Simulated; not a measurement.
# Simulated STM of Ni(111)-(√3×√3)R30°-Sn surface alloy, part 2 of 2

Aim: Tersoff-Hamann images and vacuum spectra of Ni(111)-(√3×√3)R30°-Sn surface alloy.

Plane-wave DFT, LDA, built-in PAW (the session's first sound run).

So far, work function, upper face (eV): step 2 (relaxation) 4.74.

## 3. Images and spectra (continued)

Band density in the ca plane at fractional y = 0.667, with atoms of Ni and Sn within 0.2 Å of it.

Ten steps, logarithmic in the rise over the least value, from '0' (0.0 Å⁻³) to '9' (1.5 Å⁻³), each cell a mean:
```
00000000037862000000000000000000000000000000
00012321013331000000000000000000000000000000
00135763100000000000000000000000000000000000
00247985100000000000000000000000000000000000
00135763000000011100000000000000000000000000
00011221000000135310000000000000000000000000
00000000000000269731000000000000000000000000
00000000000000369741000000000000000000000000
00000000011110135420000000000000000000000000
00000000035641001100000000000000000000000000
00000000048962000000000000000000000000000000
```
Columns run along c (16.0 Å, from fractional 0.28 to 0.96 of the cell), rows up along a (4.3 Å). Atoms in or near the plane, at fractional coordinates: Ni at (0.36, 0.67), Ni at (0.45, 0.00), Ni at (0.53, 0.33), Sn at (0.63, 0.67).

Band density in the ca plane at fractional y = 0.667, with atoms of Ni and Sn within 0.2 Å of it.

Ten steps, logarithmic in the rise over the least value, from '0' (0.0 Å⁻³) to '9' (7.0 Å⁻³), each cell a mean:
```
00000000137852000000000000000000000000000000
00012321013321000000000000000000000000000000
00135763100000000000000000000000000000000000
00137984100000000000000000000000000000000000
00125763000000011000000000000000000000000000
00011221000000134320000000000000000000000000
00000000000000269731000000000000000000000000
00000000000000269730000000000000000000000000
00000000011110135520000000000000000000000000
00000000025641001100000000000000000000000000
00000000148962000000000000000000000000000000
```
Columns run along c (16.0 Å, from fractional 0.28 to 0.96 of the cell), rows up along a (4.3 Å). Atoms in or near the plane, at fractional coordinates: Ni at (0.36, 0.67), Ni at (0.45, 0.00), Ni at (0.53, 0.33), Sn at (0.63, 0.67).

By hand: a state at energy E under a flat barrier decays with κ = 0.512 √(barrier in eV) Å⁻¹. For the window at +0.3 V the mean barrier is 4.74 − (+0.15) = 4.59 eV, so κ = 1.10 Å⁻¹ for states at the zone centre; the fit gives 1.20 Å⁻¹. It is larger, as for states with momentum along the surface, which decay faster.

Over the biases and setpoints the corrugation runs from 0.052 to 0.42 Å.

## 4. A changed input

A run with a changed input: it repeats the earlier run that gave the images with kpoints.mp_grid.grid from [18, 18, 1] to [4, 4, 1]; its output block differs too.

Input file input.yaml:

```yaml
crystal:
  lattice:
    - [4.3111019473, 0.0, 0.0]
    - [2.1555509736, 3.7335238047, 0.0]
    - [0.0, 0.0, 23.6368188426]
  atoms:
    - { symbol: Ni, position: [0.0, 0.0, 0.359608459], spin: 0.7 }
    - { symbol: Ni, position: [0.3333333333, 0.3333333333, 0.359608459], spin: 0.7 }
    - { symbol: Ni, position: [0.6666666667, 0.6666666667, 0.359608459], spin: 0.7 }
    - { symbol: Ni, position: [1.7e-09, 0.6666666667, 0.4455875817], spin: 0.7 }
    - { symbol: Ni, position: [0.3333333317, 1.7e-09, 0.4455875817], spin: 0.7 }
    - { symbol: Ni, position: [0.6666666667, 0.3333333317, 0.4455875817], spin: 0.7 }
    - { symbol: Ni, position: [-0.0006517505, 0.3339850838, 0.5273201261], spin: 0.7 }
    - { symbol: Ni, position: [0.3339850838, 0.6666666667, 0.5273201261], spin: 0.7 }
    - { symbol: Ni, position: [0.6666666667, -0.0006517505, 0.5273201261], spin: 0.7 }
    - { symbol: Ni, position: [0.0, 0.0, 0.6091304965], spin: 0.7 }
    - { symbol: Ni, position: [0.3333333333, 0.3333333333, 0.6091304965], spin: 0.7 }
    - { symbol: Sn, position: [0.6666666667, 0.6666666667, 0.6276089974] }
magnetization:
  spin_polarized: true
kpoints:
  mp_grid: { grid: [4, 4, 1] }
hamiltonian:
  xc: lda
scf:
  occupations: { method: fermi_dirac, width: 0.05 }
  convergence: { dr2_threshold: 1.0e-09 }
  n_extra_bands: 25
efield:
  axis: 3
  dipole_correction: true
  ramp_position: 0.97
  ramp_width: 0.06
output:
  band_densities: [{ e_range: [-1.0, 0] }, { e_range: [0, 1.0] }]
  write_potential: true
  write_density: true
  volumetric_format: npy
```

Run with:

```
$ dft run input.yaml --threads 4 --pin off --max-ram 12288MiB --backend cpu --events-out ev --progress --plain --runs-dir out
```

Run time: 34 s. Hardware: 4 threads of Intel Xeon Platinum 8259CL at 2.50GHz (Skylake/Cascade Lake), shared host; peak memory 1.4 GiB; 2 min of CPU time.

| quantity | this run | earlier run | difference |
| --- | --- | --- | --- |
| work function, upper face (eV) | 4.726 | 4.739 | -0.013 |
| work function, lower face (eV) | 5.463 | 5.443 | 0.021 |
| dipole along the normal (e·Å) | 0.06556 | 0.06254 | 0.0030 |
| total moment (μB) | 6.016 | 5.435 | 0.58 |
| decay constant at -1 V (Å⁻¹) | 1.278 | 1.273 | 0.0043 |
| corrugation at -1 V, setpoint from 3.5 Å (Å) | 0.06165 | 0.09727 | -0.036 |
| corrugation at -1 V, setpoint from 3.5 Å, polarised tip (Å) | 0.06127 | 0.1109 | -0.050 |
| decay constant at +1 V (Å⁻¹) | 1.196 | 1.170 | 0.026 |
| corrugation at +1 V, setpoint from 3.5 Å (Å) | 0.2719 | 0.2624 | 0.0095 |

What moves beyond 0.01 in its unit (for the dipole 0.5 % and 5e-5 e·Å, for corrugations under 0.1 Å a tenth of their size): total moment (+0.581 μB), dipole along the normal (+0.00302 e·Å), corrugation at -1 V, setpoint from 3.5 Å, polarised tip (-0.0496 Å), corrugation at -1 V, setpoint from 3.5 Å (-0.0356 Å) and decay constant at +1 V (+0.0259 Å⁻¹), among others.

The change shows in the results, which are not taken further.

## 5. Varying the input

This step: plane-wave DFT, LDA, built-in PAW; Tersoff-Hamann images, but for the change named below.

An input spoilt on purpose, to show how the run answers: it repeats the earlier run that gave the images with magnetization from spin_polarized: true removed and crystal.atoms[0].spin to 2.0, and scf.max_iter set to 75; its output block differs too.

Edit input.yaml of step 4 so:

```diff
@@ -6,3 +6,3 @@
   atoms:
-    - { symbol: Ni, position: [0.0, 0.0, 0.359608459], spin: 0.7 }
+    - { symbol: Ni, position: [0.0, 0.0, 0.359608459], spin: 2.0 }
     - { symbol: Ni, position: [0.3333333333, 0.3333333333, 0.359608459], spin: 0.7 }
@@ -18,6 +18,4 @@
     - { symbol: Sn, position: [0.6666666667, 0.6666666667, 0.6276089974] }
-magnetization:
-  spin_polarized: true
 kpoints:
-  mp_grid: { grid: [4, 4, 1] }
+  mp_grid: { grid: [18, 18, 1] }
 hamiltonian:
@@ -28,2 +26,3 @@
   n_extra_bands: 25
+  max_iter: 75
 efield:
```

Wall time 0.03 s (4 threads); peak memory 0.044 GiB.

The input was rejected at the start.

The program's message: “Error: inconsistent input (magnetization.spin_polarized): false but per-atom `spin:`, `per_species`, `initial_magnetization`, `magnetic_field`, or `spin_locking` is set”

The fault put into the input: a moment without spin polarisation.

## 6. Summary of results

| Item | Value |
| --- | --- |
| work function | 4.74 eV |
| filled states, sample bias -0.3 V, setpoint the mean density at 3.5 Å | corrugation 0.17 Å, highest over Sn |
| filled states, sample bias -1 V, setpoint the mean density at 3.5 Å | corrugation 0.097 Å, highest over Sn |
| filled states, sample bias -2 V, setpoint the mean density at 3.5 Å | corrugation 0.052 Å, highest over Sn |
| empty states, sample bias +0.3 V, setpoint the mean density at 3.5 Å | corrugation 0.21 Å, highest over Sn |
| empty states, sample bias +1 V, setpoint the mean density at 3.5 Å | corrugation 0.26 Å, highest over Sn |
| empty states, sample bias +2 V, setpoint the mean density at 3.5 Å | corrugation 0.42 Å, highest over Sn |

**Reading.** The bright spots lie over Sn in the filled states and over Sn in the empty states, with corrugations from 0.052 to 0.42 Å. Between 3 and 5 Å the density falls as exp(−2κz) with κ from 1.13 to 1.30 Å⁻¹, so the current drops by a factor of 9.5 to 13 per ångström. A spin-polarised tip changes the corrugation; over all biases run the largest change is from 0.17 to 0.21 Å. The Tersoff-Hamann model takes an s-wave tip and leaves out forces between tip and sample. The in-plane cell was held at the value typed in, not relaxed. The magnetic order is the one reached from the typed start; other orders were not compared. Spin-orbit coupling is left out, which matters for the bands of elements this heavy.

[Logs are printed without paths, hosts, clocks, repeated set-up lines and the standing remarks that a program may print on its own settings, such as how far it seeks lower states.]

[Hosts, paths, dates, database ids (printed as entryN), source tags and the programs' standing remarks are cut or masked in the printed files.]
